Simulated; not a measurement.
# 5-layer 2H-WSSe (2H stacking) in a perpendicular field, part 2 of 2

Wanted: the out-of-plane response of the 5-layer 2H-WSSe (2H stacking). A positive field points along +c.

Plane-wave DFT, PBE-D3(BJ), built-in PAW.

So far. Step 3 (Single point, field 0, start network): The work function of the upper face is 5.64 eV. Step 4 (Single point, field 0.1 V/Å): The dipole is 0.0361 e·Å, 0.149 e·Å from its value without field.

### Step 5. Single point, field -0.1 V/Å

Input file input.yaml:

```yaml
crystal:
  lattice:
    - [3.2164991399, 0.0, 0.0]
    - [-1.60824957, 2.7855699664, 0.0]
    - [0.0, 0.0, 46.1772109878]
  atoms:
    - { symbol: Se, position: [0.3333333333, 0.6666666667, 0.1949013335] }
    - { symbol: W, position: [0.0, 0.0, 0.2321674044] }
    - { symbol: S, position: [0.3333333333, 0.6666666667, 0.2655608512] }
    - { symbol: Se, position: [0.0, 0.0, 0.3299032212] }
    - { symbol: W, position: [0.3333333333, 0.6666666667, 0.3671234314] }
    - { symbol: S, position: [0.0, 0.0, 0.4004846147] }
    - { symbol: Se, position: [0.3333333333, 0.6666666667, 0.4648270832] }
    - { symbol: W, position: [0.0, 0.0, 0.5020406331] }
    - { symbol: S, position: [0.3333333333, 0.6666666667, 0.5353984206] }
    - { symbol: Se, position: [0.0, 0.0, 0.5997032093] }
    - { symbol: W, position: [0.3333333333, 0.6666666667, 0.6369197729] }
    - { symbol: S, position: [0.0, 0.0, 0.6702620297] }
    - { symbol: Se, position: [0.3333333333, 0.6666666667, 0.7344720452] }
    - { symbol: W, position: [0.0, 0.0, 0.7716794159] }
    - { symbol: S, position: [0.3333333333, 0.6666666667, 0.8050986665] }
kpoints:
  mp_grid: { grid: [18, 18, 1] }
  band_path:
    path: [[0, 0, 0], [0.5, 0, 0], [0.33333333, 0.33333333, 0], [0, 0, 0]]
    npoints: 16
hamiltonian:
  xc: pbe
  dispersion: d3bj
scf:
  occupations: { method: fermi_dirac, width: 0.02585 }
  convergence: { dr2_threshold: 1.0e-10 }
efield:
  axis: 3
  dipole_correction: true
  ramp_position: 0.97
  ramp_width: 0.06
  amplitude: -0.1
output:
  write_potential: true
  write_density: true
  volumetric_format: npy
```

Launch:

```
$ dft run input.yaml --threads 4 --pin off --max-ram 16384MiB --backend cpu --events-out ev --progress --plain --runs-dir out
```

Wall time 3.4 min (4 threads of Arm Neoverse V1, shared host); peak memory 2.2 GiB.

The dipole is -0.262 e·Å, -0.149 e·Å from its value without field.

### Step 6. Single point, field 0.2 V/Å

input.yaml, as its differences from that of step 5:

```diff
@@ -37,3 +37,3 @@
   ramp_width: 0.06
-  amplitude: -0.1
+  amplitude: 0.2
 output:
```

Run time: 3.9 min. Hardware: 4 threads; peak memory 2.2 GiB.

The dipole is 0.186 e·Å, 0.299 e·Å from its value without field.

### Step 7. Atoms held, field 0.3 V/Å

input.yaml, as its differences from that of step 6:

```diff
@@ -37,3 +37,3 @@
   ramp_width: 0.06
-  amplitude: 0.2
+  amplitude: 0.3
 output:
```

Elapsed: 3.2 min, on 4 threads; peak memory 2.3 GiB.

The dipole is 0.335 e·Å, 0.448 e·Å from its value without field.

### Step 8. Response, atoms held

This step: plane-wave DFT, PBE-D3(BJ), built-in PAW; response to a field along the normal, atoms held.

The dipoles give the slope, and the difference of two potentials shows where the field is screened.

Numbers from this step:

```
equivalent conductor thickness p/(ε₀AE) : 30.09 Å
distance between the outer atoms        : 28.18 Å
```

Dipole of the cell against applied field:

```
applied field (V/Å)  dipole of the cell (e·Å)
             -0.100                    -0.262
              0.000                    -0.113
              0.100                    0.0361
              0.200                     0.186
              0.300                     0.335
```

Local field over the applied field, running mean. From the potentials at -0.1 and 0.1 V/Å; running mean over 2.8 Å. Table of local field over applied field by z:

```
z (Å)  local field over applied field
    6                           0.950
    8                           0.434
   10                          0.0307
   12                          0.0216
   14                          0.0335
   16                         0.00365
   18                        -0.00101
   20                        -0.00667
   22                        -0.00212
   24                        -0.00244
   26                        -0.00968
   28                        -0.00279
   30                         0.00450
   32                          0.0584
   34                          0.0352
   36                          0.0415
   38                           0.432
   40                           0.949
```

The induced electron density oscillates, so the rows of the table below give means over windows of 2 Å about each position, cut where the curve ends. Its maxima inside the range that stand out by 2 % of the span (Å: e/Å³ per V/Å): 7.9: 0.00365, 10.7: 0.00118, 12.3: -7.2e-5, 14.1: 3.1e-4, 16.9: 1.5e-4, 29.0: 1.3e-4, 29.9: 3.1e-4, 30.9: 4.1e-5, 32.9: 4.1e-4, 33.8: 4.9e-4, 35.2: 5.1e-4, 36.1: 9.6e-4, 37.4: -6.6e-4. Its minima: 10.1: -0.00105, 11.3: -2.7e-4, 13.0: -3.0e-4, 16.2: -1.2e-4, 28.6: -1.0e-4, 29.4: -1.5e-4, 30.4: -3.1e-4, 31.6: -7.0e-4, 33.2: 2.5e-4, 34.8: -6.4e-4, 35.5: -4.6e-4, 36.9: -0.00110, 38.1: -0.00369.

Electrons, planar mean, per unit field. Table of induced electron density by z; means over each step:

```
z (Å)  induced electron density (e/Å³ per V/Å)
    6                                   3.5e-4
    8                                  0.00225
   10                                   1.6e-4
   12                                  -1.3e-4
   14                                   1.0e-4
   16                                   1.6e-5
   18                                   1.6e-5
   20                                   1.7e-6
   22                                  -7.2e-6
   24                                   8.3e-6
   26                                   1.2e-5
   28                                  -3.1e-5
   30                                  -3.2e-5
   32                                  -1.5e-4
   34                                   7.2e-5
   36                                  -5.8e-5
   38                                 -0.00218
   40                                  -3.6e-4
```

By hand: between -0.1 and 0.1 V/Å the dipole changes by 0.2980 e·Å, a slope of 1.490 e·Å²/V. A perfect conductor of thickness t has p = ε₀AEt, so t = 180.95 × 1.490 / 8.960 = 30.09 Å (e/ε₀ = 180.95 V·Å, A in Å²).

The induced dipole is that of a conductor 30.09 Å thick.

### Step 9. Results

```yaml
gap_without_field: none
work_function_upper_face: 5.64 eV
step_between_the_vacuum_levels: 2.28 eV
equivalent_conductor_thickness_atoms_held: 30.1 Å
```

What this shows: The induced dipole equals that of a perfect conductor 30.09 Å thick, while the outer atoms lie 28.18 Å apart. The two faces differ: the vacuum level above lies 2.28 eV higher than the one below. There is no gap over 0.03 eV, with or without the field. The main runs have no spin polarisation; a magnetic state could lie lower and would change these results. Spin-orbit coupling is left out, which matters for the bands of elements this heavy.

[Logs are printed without paths, hosts, clocks, repeated set-up lines and the standing remarks that a program may print on its own settings, such as how far it seeks lower states.]

[Hosts, paths, dates, database ids (printed as entryN), source tags and the programs' standing remarks are cut or masked in the printed files.]

[Maps of the electrostatic potential energy from the program leave out the sawtooth potential of an applied field or a dipole correction, so their vacuum need not be flat; planar profiles and work functions include it.]
